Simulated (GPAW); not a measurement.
## honeycomb AsSb monolayer: simulated STM images

Aim: Tersoff-Hamann images of honeycomb AsSb monolayer at several biases.

Program: GPAW 26.7.0. Level of theory: GPAW, PAW setups; layer in a repeated cell with vacuum, relaxation of atoms and in-plane cell, in the first sound run; inputs show where later runs differ. Results are calculated unless marked as measured.

### Step 1. The starting structure

The cell holds 2 atoms: 1 Sb and 1 As. Its edges and angles: a = 3.860 Å, b = 3.860 Å, c = 19.520 Å, α = 90.0°, β = 90.0°, γ = 120.0°. Vacuum lies along c.

### Step 2. Relaxing the atoms

The atoms are relaxed first, since the surface dipole, and with it the work function, follows the positions of the outer layers.

run.py reads:

```python
import json
import numpy as np
from ase import Atoms
from ase.filters import FrechetCellFilter
from ase.optimize import BFGS
from gpaw import GPAW, PW

slab = Atoms(
    ['Sb', 'As'],
    positions=[
        [1.93000, 1.11429, 9.00000],
        [-0.00000, 2.22857, 10.52000]],
    cell=[[3.86, 0.0, 0.0], [-1.93, 3.34286, 0.0], [0.0, 0.0, 19.52]],
    pbc=[True, True, True])

slab.calc = GPAW(mode=PW(600), xc='PBE', kpts={'size': (9, 9, 1), 'gamma': True},
                 occupations={'name': 'fermi-dirac', 'width': 0.05}, nbands='160%',
                 convergence={'density': 1e-05}, maxiter=200,
                 symmetry={'tolerance': 1e-3}, txt='slab.txt')
result = {}
# The in-plane cell is free; stress needs a cell that repeats along all three vectors
path = []
opt = BFGS(FrechetCellFilter(slab, mask=[1, 1, 0, 0, 0, 1]), maxstep=0.2)
opt.attach(lambda: path.append((slab.get_potential_energy(), slab.positions.tolist(), slab.get_forces().tolist())))
result['relaxed'] = bool(opt.run(fmax=0.02, steps=45))
result['path'] = path
result['cell'] = slab.cell.tolist()
print('in-plane lattice', slab.cell.cellpar().round(4)[[0, 1, 5]])
energy = slab.get_potential_energy()
fermi = slab.calc.get_fermi_level()
v = slab.calc.get_electrostatic_potential().mean((0, 1)) - fermi
n = slab.calc.get_pseudo_density().mean((0, 1))
L = slab.cell[2, 2]
z = np.arange(len(v)) * L / len(v)
low, high = slab.positions[:, 2].min(), slab.positions[:, 2].max()
below, above = np.interp([low - 6.8, high + 6.8], z, v)
slopes = [np.interp(x, z, np.gradient(v, z)) for x in (low - 6.8, high + 6.8)]
eps = np.array([[slab.calc.get_eigenvalues(k, s) for k in range(len(slab.calc.get_ibz_k_points()))]
                for s in range(slab.calc.get_number_of_spins())]) - fermi
top, bottom = eps[eps < 0].max(), eps[eps > 0].min()
dipole = slab.get_dipole_moment()[2]
print(f'energy {energy:.4f} eV, Fermi level {fermi:.4f} eV, dipole {dipole:.5f} e A')
print(f'potential 6.8 A off the faces, from the Fermi level: lower {below:.4f} eV, upper {above:.4f} eV')
print(f'slope of the potential there: lower {slopes[0]:.5f}, upper {slopes[1]:.5f} eV/A')
print(f'nearest levels on the mesh: {top:.4f} and {bottom:.4f} eV')
print('magnetic moment', round(slab.get_magnetic_moment(), 3))
result.update(energy=energy, fermi=fermi, dipole=dipole, below=below, above=above, slopes=slopes, edges=[top, bottom],
              z=z.tolist(), v=v.tolist(), n=n.tolist(), positions=slab.positions.tolist(),
              forces=slab.get_forces(apply_constraint=False).tolist(), moments=slab.get_magnetic_moments().tolist())
json.dump(result, open('result.json', 'w'))
```

Launch:

```console
OMP_NUM_THREADS=1 OPENBLAS_NUM_THREADS=1 python run.py
```

The program printed:

```text
Step          Energy          fmax
BFGS:    0       -8.988542        0.092853
BFGS:    1       -8.988758        0.062183
BFGS:    2       -8.988927        0.011070
in-plane lattice [  3.8583   3.8583 120.    ]
energy -8.9889 eV, Fermi level -2.1342 eV, dipole -0.03075 e A
potential 6.8 A off the faces, from the Fermi level: lower 4.3897 eV, upper 4.4869 eV
slope of the potential there: lower -0.02208, upper -0.02207 eV/A
nearest levels on the mesh: -0.7171 and 0.7723 eV
magnetic moment 0.0
```

Wall time 57 s (1 thread of Intel Xeon at 2.60GHz (Ice Lake), shared host); peak memory 0.32 GiB.

Numbers from this step:

```
dipole along the normal                    : -0.03075 e·Å
levels nearest the Fermi level on the mesh : -0.7171, 0.7723 eV from the Fermi level
```

The electrostatic potential energy of an electron (without an applied field's), less the Fermi level, planar mean by z:

z (Å), electrostatic potential energy of an electron (without an applied field's), less the Fermi level, planar mean (eV) and a bar from the least value:
```
        0        4.4 ##############################
        1        4.4 ##############################
        2        4.4 ##############################
        3        4.4 ##############################
        4        4.3 ##############################
        5        4.3 ##############################
        6        4.3 ##############################
        7        4.0 #############################
        8        0.7 ########################
        9      -16.3 
       10       -6.7 ##############
       11       -4.0 ##################
       12        4.0 #############################
       13        4.5 ##############################
       14        4.6 ##############################
       15        4.5 ##############################
       16        4.5 ##############################
       17        4.5 ##############################
       18        4.5 ##############################
       19        4.4 ##############################
```

Pseudo valence density, planar mean against z:

z (Å), pseudo valence density, planar mean (e/Å³) and a bar:
```
      5.0       0.00 
      5.5       0.00 
      6.0       0.00 
      6.5       0.00 
      7.0       0.01 
      7.5       0.04 #
      8.0       0.12 ###
      8.5       0.40 ##########
      9.0       1.19 ##############################
      9.5       0.51 #############
     10.0       0.33 ########
     10.5       0.15 ####
     11.0       0.22 ######
     11.5       0.09 ##
     12.0       0.03 #
     12.5       0.01 
     13.0       0.00 
     13.5       0.00 
     14.0       0.00
```

The relaxation lowered the energy of the cell by 3.8e-4 eV (energies extrapolated to zero smearing; the optimiser's log prints free energies). The largest force left on a free atom is 0.0036 eV/Å.

### Step 3. The slab's potential

The work function is the vacuum plateau of the electrostatic potential less the Fermi level; a dipole layer lets the two faces have plateaus of their own.

This step: GPAW, PAW setups; slab in vacuum (GPAW 26.7.0).

run.py reads:

```python
import json
import numpy as np
from ase import Atoms
from ase.dft.stm import STM
from gpaw import GPAW, PW

slab = Atoms(
    ['Sb', 'As'],
    positions=[
        [1.92917, 1.11381, 9.00000],
        [0.00000, 2.22761, 10.51210]],
    cell=[[3.85833, 0.0, 0.0], [-1.92917, 3.34142, 0.0], [0.0, 0.0, 19.5121]],
    pbc=[True, True, False])

slab.calc = GPAW(mode=PW(400), xc='PBE', kpts={'size': (9, 9, 1), 'gamma': True},
                 occupations={'name': 'fermi-dirac', 'width': 0.05}, nbands='160%',
                 convergence={'density': 1e-05}, maxiter=200,
                 poissonsolver={'dipolelayer': 'xy'},
                 symmetry={'tolerance': 1e-3}, txt='slab.txt')
result = {}
energy = slab.get_potential_energy()
fermi = slab.calc.get_fermi_level()
v = slab.calc.get_electrostatic_potential().mean((0, 1)) - fermi
n = slab.calc.get_pseudo_density().mean((0, 1))
L = slab.cell[2, 2]
z = np.arange(len(v)) * L / len(v)
low, high = slab.positions[:, 2].min(), slab.positions[:, 2].max()
below, above = np.interp([low - 6.8, high + 6.8], z, v)
slopes = [np.interp(x, z, np.gradient(v, z)) for x in (low - 6.8, high + 6.8)]
eps = np.array([[slab.calc.get_eigenvalues(k, s) for k in range(len(slab.calc.get_ibz_k_points()))]
                for s in range(slab.calc.get_number_of_spins())]) - fermi
top, bottom = eps[eps < 0].max(), eps[eps > 0].min()
dipole = slab.get_dipole_moment()[2]
print(f'energy {energy:.4f} eV, Fermi level {fermi:.4f} eV, dipole {dipole:.5f} e A')
print(f'potential 6.8 A off the faces, from the Fermi level: lower {below:.4f} eV, upper {above:.4f} eV')
print(f'slope of the potential there: lower {slopes[0]:.5f}, upper {slopes[1]:.5f} eV/A')
print(f'nearest levels on the mesh: {top:.4f} and {bottom:.4f} eV')
print('magnetic moment', round(slab.get_magnetic_moment(), 3))
result.update(energy=energy, fermi=fermi, dipole=dipole, below=below, above=above, slopes=slopes, edges=[top, bottom],
              z=z.tolist(), v=v.tolist(), n=n.tolist(), positions=slab.positions.tolist(),
              forces=slab.get_forces(apply_constraint=False).tolist(), moments=slab.get_magnetic_moments().tolist())

# Images need the states of the whole zone, up to time reversal
slab.calc = slab.calc.fixed_density(symmetry={'point_group': False}, txt='states.txt', nbands='220%',
                                    convergence={'bands': 'CBM+0.8'})
stm = STM(slab)
result['stm'] = []
for bias in [-0.5, 0.5]:
    height = high + 3.5
    current = stm.get_averaged_current(bias, height)
    x, y, h = stm.scan(bias, current)
    i, f = divmod(height / L * stm.ldos.shape[2], 1)
    I = abs((1 - f) * stm.ldos[:, :, int(i)] + f * stm.ldos[:, :, int(i) + 1])
    print(f'bias {bias} V: mean current at 3.5 A {current:.4e}, corrugation {np.ptp(h):.4f} A')
    result['stm'].append(dict(bias=bias, current=current, h=(h - high).tolist(), I=I.tolist()))
json.dump(result, open('result.json', 'w'))
```

The program printed:

```text
energy -8.8598 eV, Fermi level -2.1342 eV, dipole -0.02423 e A
potential 6.8 A off the faces, from the Fermi level: lower 4.2715 eV, upper 4.6092 eV
slope of the potential there: lower -0.00003, upper 0.00001 eV/A
nearest levels on the mesh: -0.7170 and 0.7722 eV
magnetic moment 0.0
bias -0.5 V: mean current at 3.5 A 0.0000e+00, corrugation 0.0000 A
bias 0.5 V: mean current at 3.5 A 0.0000e+00, corrugation 0.0000 A
```

It took 45 s on 1 thread; peak memory 0.32 GiB.

This step gave:

| Item | Value |
| --- | --- |
| dipole along the normal | -0.02423 e·Å |
| levels nearest the Fermi level on the mesh | -0.7170, 0.7722 eV from the Fermi level |
| upper work function | 4.609 eV |
| lower work function | 4.271 eV |
| upper ionisation energy | 5.326 eV |

The electrostatic potential energy of an electron (without an applied field's), less the Fermi level, planar mean by z:

z (Å), electrostatic potential energy of an electron (without an applied field's), less the Fermi level, planar mean (eV) and a bar from the least value:
```
        0        4.4 ##############################
        1        4.3 ##############################
        2        4.3 ##############################
        3        4.3 ##############################
        4        4.3 ##############################
        5        4.3 ##############################
        6        4.2 #############################
        7        4.0 #############################
        8        0.7 ########################
        9      -16.3 
       10       -6.7 ##############
       11       -4.0 ##################
       12        4.0 #############################
       13        4.6 ##############################
       14        4.6 ##############################
       15        4.6 ##############################
       16        4.6 ##############################
       17        4.6 ##############################
       18        4.6 ##############################
       19        4.6 ##############################
```

Pseudo valence density, planar mean against z:

z (Å), pseudo valence density, planar mean (e/Å³) and a bar:
```
        5       0.00 
        6       0.00 
        7       0.01 
        8       0.12 ###
        9       1.16 ##############################
       10       0.33 ########
       11       0.21 ######
       12       0.03 #
       13       0.00 
       14       0.00
```

The layer is gapped, so the Fermi level lies somewhere inside the gap, set by smearing and numerics, and these work functions are no property of the material; the band edges below the vacuum level are. The potential is flat to 2.8e-5 eV/Å where it is read, so the vacuum is wide enough. At -0.5 and 0.5 V the search found no usable constant-current contour near the set height, since the window lies inside the gap and carries no current, so the printed corrugation is no image; it is left out.

### Step 4. Results

- work function, upper and lower face (Fermi level placed in the gap by the smearing): 4.609 and 4.271 eV
- ionisation energy from the upper face (highest filled level on the mesh): 5.33 eV
- electron affinity from the upper face (lowest empty Kohn-Sham level on the mesh): 3.84 eV
- dipole along the normal: -0.0242 e Å

**Reading.** With plane waves and PBE the ionisation energy from the upper face is 5.33 eV and the Kohn-Sham electron affinity 3.84 eV. The two faces differ by 0.34 eV, the step that the slab's dipole makes (e p/(ε0 A) gives 0.34 eV), so the dipole layer is needed. The levels nearest the Fermi level on the mesh lie 1.49 eV apart, so the slab is gapped there: the smearing puts the Fermi level inside the gap, and from either face the ionisation energy is the work function plus 0.72 eV. Both are Kohn-Sham levels on the mesh, and semilocal gaps are too small, so the affinity tends to come out too large and the ionisation energy too small. With elements this heavy, spin-orbit coupling can move band edges by tenths of an eV. The relaxation of atoms and cell ran in a fully periodic cell without the dipole layer, so the atoms of this polar layer felt a small spurious field. The layer's cell and atoms come from the relaxation; spin-orbit coupling and temperature are left out.

[Logs are printed without paths, hosts, clocks, repeated set-up lines and the standing remarks that a program may print on its own settings, such as how far it seeks lower states.]

[Hosts, paths, dates, database ids (printed as entryN), source tags and the programs' standing remarks are cut or masked in the printed files.]
